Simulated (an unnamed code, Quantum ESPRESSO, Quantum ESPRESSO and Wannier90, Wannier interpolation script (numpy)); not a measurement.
# 1 ML Co on Ir(001), 1 substrate layers: anomalous Hall and Nernst conductivities from Wannier functions

Wanted: a Wannier model of 1 ML Co on Ir(001), 1 substrate layers with spin–orbit coupling, checked against the run, and its Hall response.

Program: Quantum ESPRESSO and Wannier90. Level of theory: PBE, plane waves, spinors with spin–orbit coupling; Wannier interpolation. Results are calculated unless marked as measured.

**1. Set-up**

The cell holds 2 atoms: 1 Ir and 1 Co. Cell: a = 2.709 Å, b = 2.709 Å, c = 15.765 Å, α = 90.0°, β = 90.0°, γ = 90.0°. pseudomorphic film on a typed substrate lattice, hard-sphere layer spacings, unrelaxed, 14 A of vacuum. Vacuum lies along c.

 

**2. Self-consistent run**

Anomalous and spin Hall currents need spin–orbit coupling here, so the states are spinors from the start. The run fixes the density and the energy scale for the windows of the Wannier step. With the coupling on, the direction of the moments lowers the symmetry and decides which components may be finite.

Starting order: parallel moments, majority spin along (0.00, 0.00, 1.00).

Input file scf.in:

```
&control
  calculation = 'scf', prefix = 'w', outdir = './tmp', pseudo_dir = './pseudo'
/
&system
  ibrav = 0, nat = 2, ntyp = 2
  ecutwfc = 82
  occupations = 'smearing', smearing = 'fd', degauss = 0.003675
  nbnd = 55
  noncolin = .true., lspinorb = .true.
  starting_magnetization(2) = 0.176, angle1(2) = 0.0000, angle2(2) = 0.0000
/
&electrons
  conv_thr = 1e-09, mixing_beta = 0.4, mixing_mode = 'plain', electron_maxstep = 100
/
CELL_PARAMETERS angstrom
 2.70906800 0.00000000 0.00000000
 0.00000000 2.70906800 0.00000000
 0.00000000 0.00000000 15.76467400
ATOMIC_SPECIES
 Ir 1.0 Ir.upf
 Co 1.0 Co.upf
ATOMIC_POSITIONS crystal
 Ir 0.00000000 0.00000000 0.44403100
 Co 0.50000000 0.50000000 0.55596900
K_POINTS automatic
 8 8 1 0 0 0
```

On the command line:

```console
OMP_NUM_THREADS=1 mpirun -n 2 pw.x -nk 2 -in scf.in > scf.out
```

What it wrote:

```text
[excerpt: banner, timings and solver notes left out]
Program PWSCF v.7.5 starts
     bravais-lattice index     =            0
     lattice parameter (alat)  =       5.1194  a.u.
     unit-cell volume          =     780.7669 (a.u.)^3
     number of atoms/cell      =            2
     number of atomic types    =            2
     number of electrons       =        34.00
     number of Kohn-Sham states=           55
     kinetic-energy cutoff     =      82.0000  Ry
     charge density cutoff     =     328.0000  Ry
     scf convergence threshold =      1.0E-09
     mixing beta               =       0.4000
     number of iterations used =            8  plain     mixing
     Exchange-correlation= PBE
                           (   1   4   3   4   0   0   0)
     Noncollinear calculation with spin-orbit
     celldm(1)=   5.119397  celldm(2)=   0.000000  celldm(3)=   0.000000
     celldm(4)=   0.000000  celldm(5)=   0.000000  celldm(6)=   0.000000
     crystal axes: (cart. coord. in units of alat)
               a(1) = (   1.000000   0.000000   0.000000 )
               a(2) = (   0.000000   1.000000   0.000000 )
               a(3) = (   0.000000   0.000000   5.819224 )
     reciprocal axes: (cart. coord. in units 2 pi/alat)
               b(1) = (  1.000000  0.000000  0.000000 )
[... cut ...]
     estimated scf accuracy    <       0.00000007 Ry
     total magnetization       =     0.00     0.00     2.27 Bohr mag/cell
     absolute magnetization    =     2.50 Bohr mag/cell
     iteration # 64     ecut=    82.00 Ry     beta= 0.40
     total energy              =    -536.56834502 Ry
     estimated scf accuracy    <       0.00000008 Ry
     total magnetization       =    -0.00     0.00     2.27 Bohr mag/cell
     absolute magnetization    =     2.50 Bohr mag/cell
     iteration # 65     ecut=    82.00 Ry     beta= 0.40
     total energy              =    -536.56834202 Ry
     estimated scf accuracy    <       0.00000004 Ry
     total magnetization       =    -0.00    -0.00     2.27 Bohr mag/cell
     absolute magnetization    =     2.49 Bohr mag/cell
     iteration # 66     ecut=    82.00 Ry     beta= 0.40
     total energy              =    -536.56833808 Ry
     estimated scf accuracy    <       0.00000005 Ry
     total magnetization       =    -0.00    -0.00     2.27 Bohr mag/cell
     absolute magnetization    =     2.49 Bohr mag/cell
     iteration # 67     ecut=    82.00 Ry     beta= 0.40
     total energy              =    -536.56835496 Ry
     estimated scf accuracy    <       0.00000003 Ry
     total magnetization       =     0.00    -0.00     2.27 Bohr mag/cell
     absolute magnetization    =     2.50 Bohr mag/cell
     iteration # 68     ecut=    82.00 Ry     beta= 0.40
     iteration # 68     ecut=    82.00 Ry     beta= 0.40
```

It took 33 min on 2 MPI ranks of Arm Neoverse N1, shared host.

The run was cut off at its time limit.

**3. Results**

| Quantity | Value |
| --- | --- |
| Hall conductivities | none obtained |

In words: The self-consistent run was stopped at its time limit, so no Wannier model was built.

[Logs and program files are shortened in this print: banners, set-up blocks, solver, clock and traceback lines can be left out without a mark of their own.]

[Logs are printed without paths, hosts, clocks, repeated set-up lines and the standing remarks that a program may print on its own settings, such as how far it seeks lower states.]

[Hosts, paths, dates, database ids (printed as entryN), source tags and the programs' standing remarks are cut or masked in the printed files.]

[Where a cell is said to come from a database of computed structures, the database is the Materials Project.]

[Lattice constants of own cells that a recipe calls measured were typed without a cited source.]
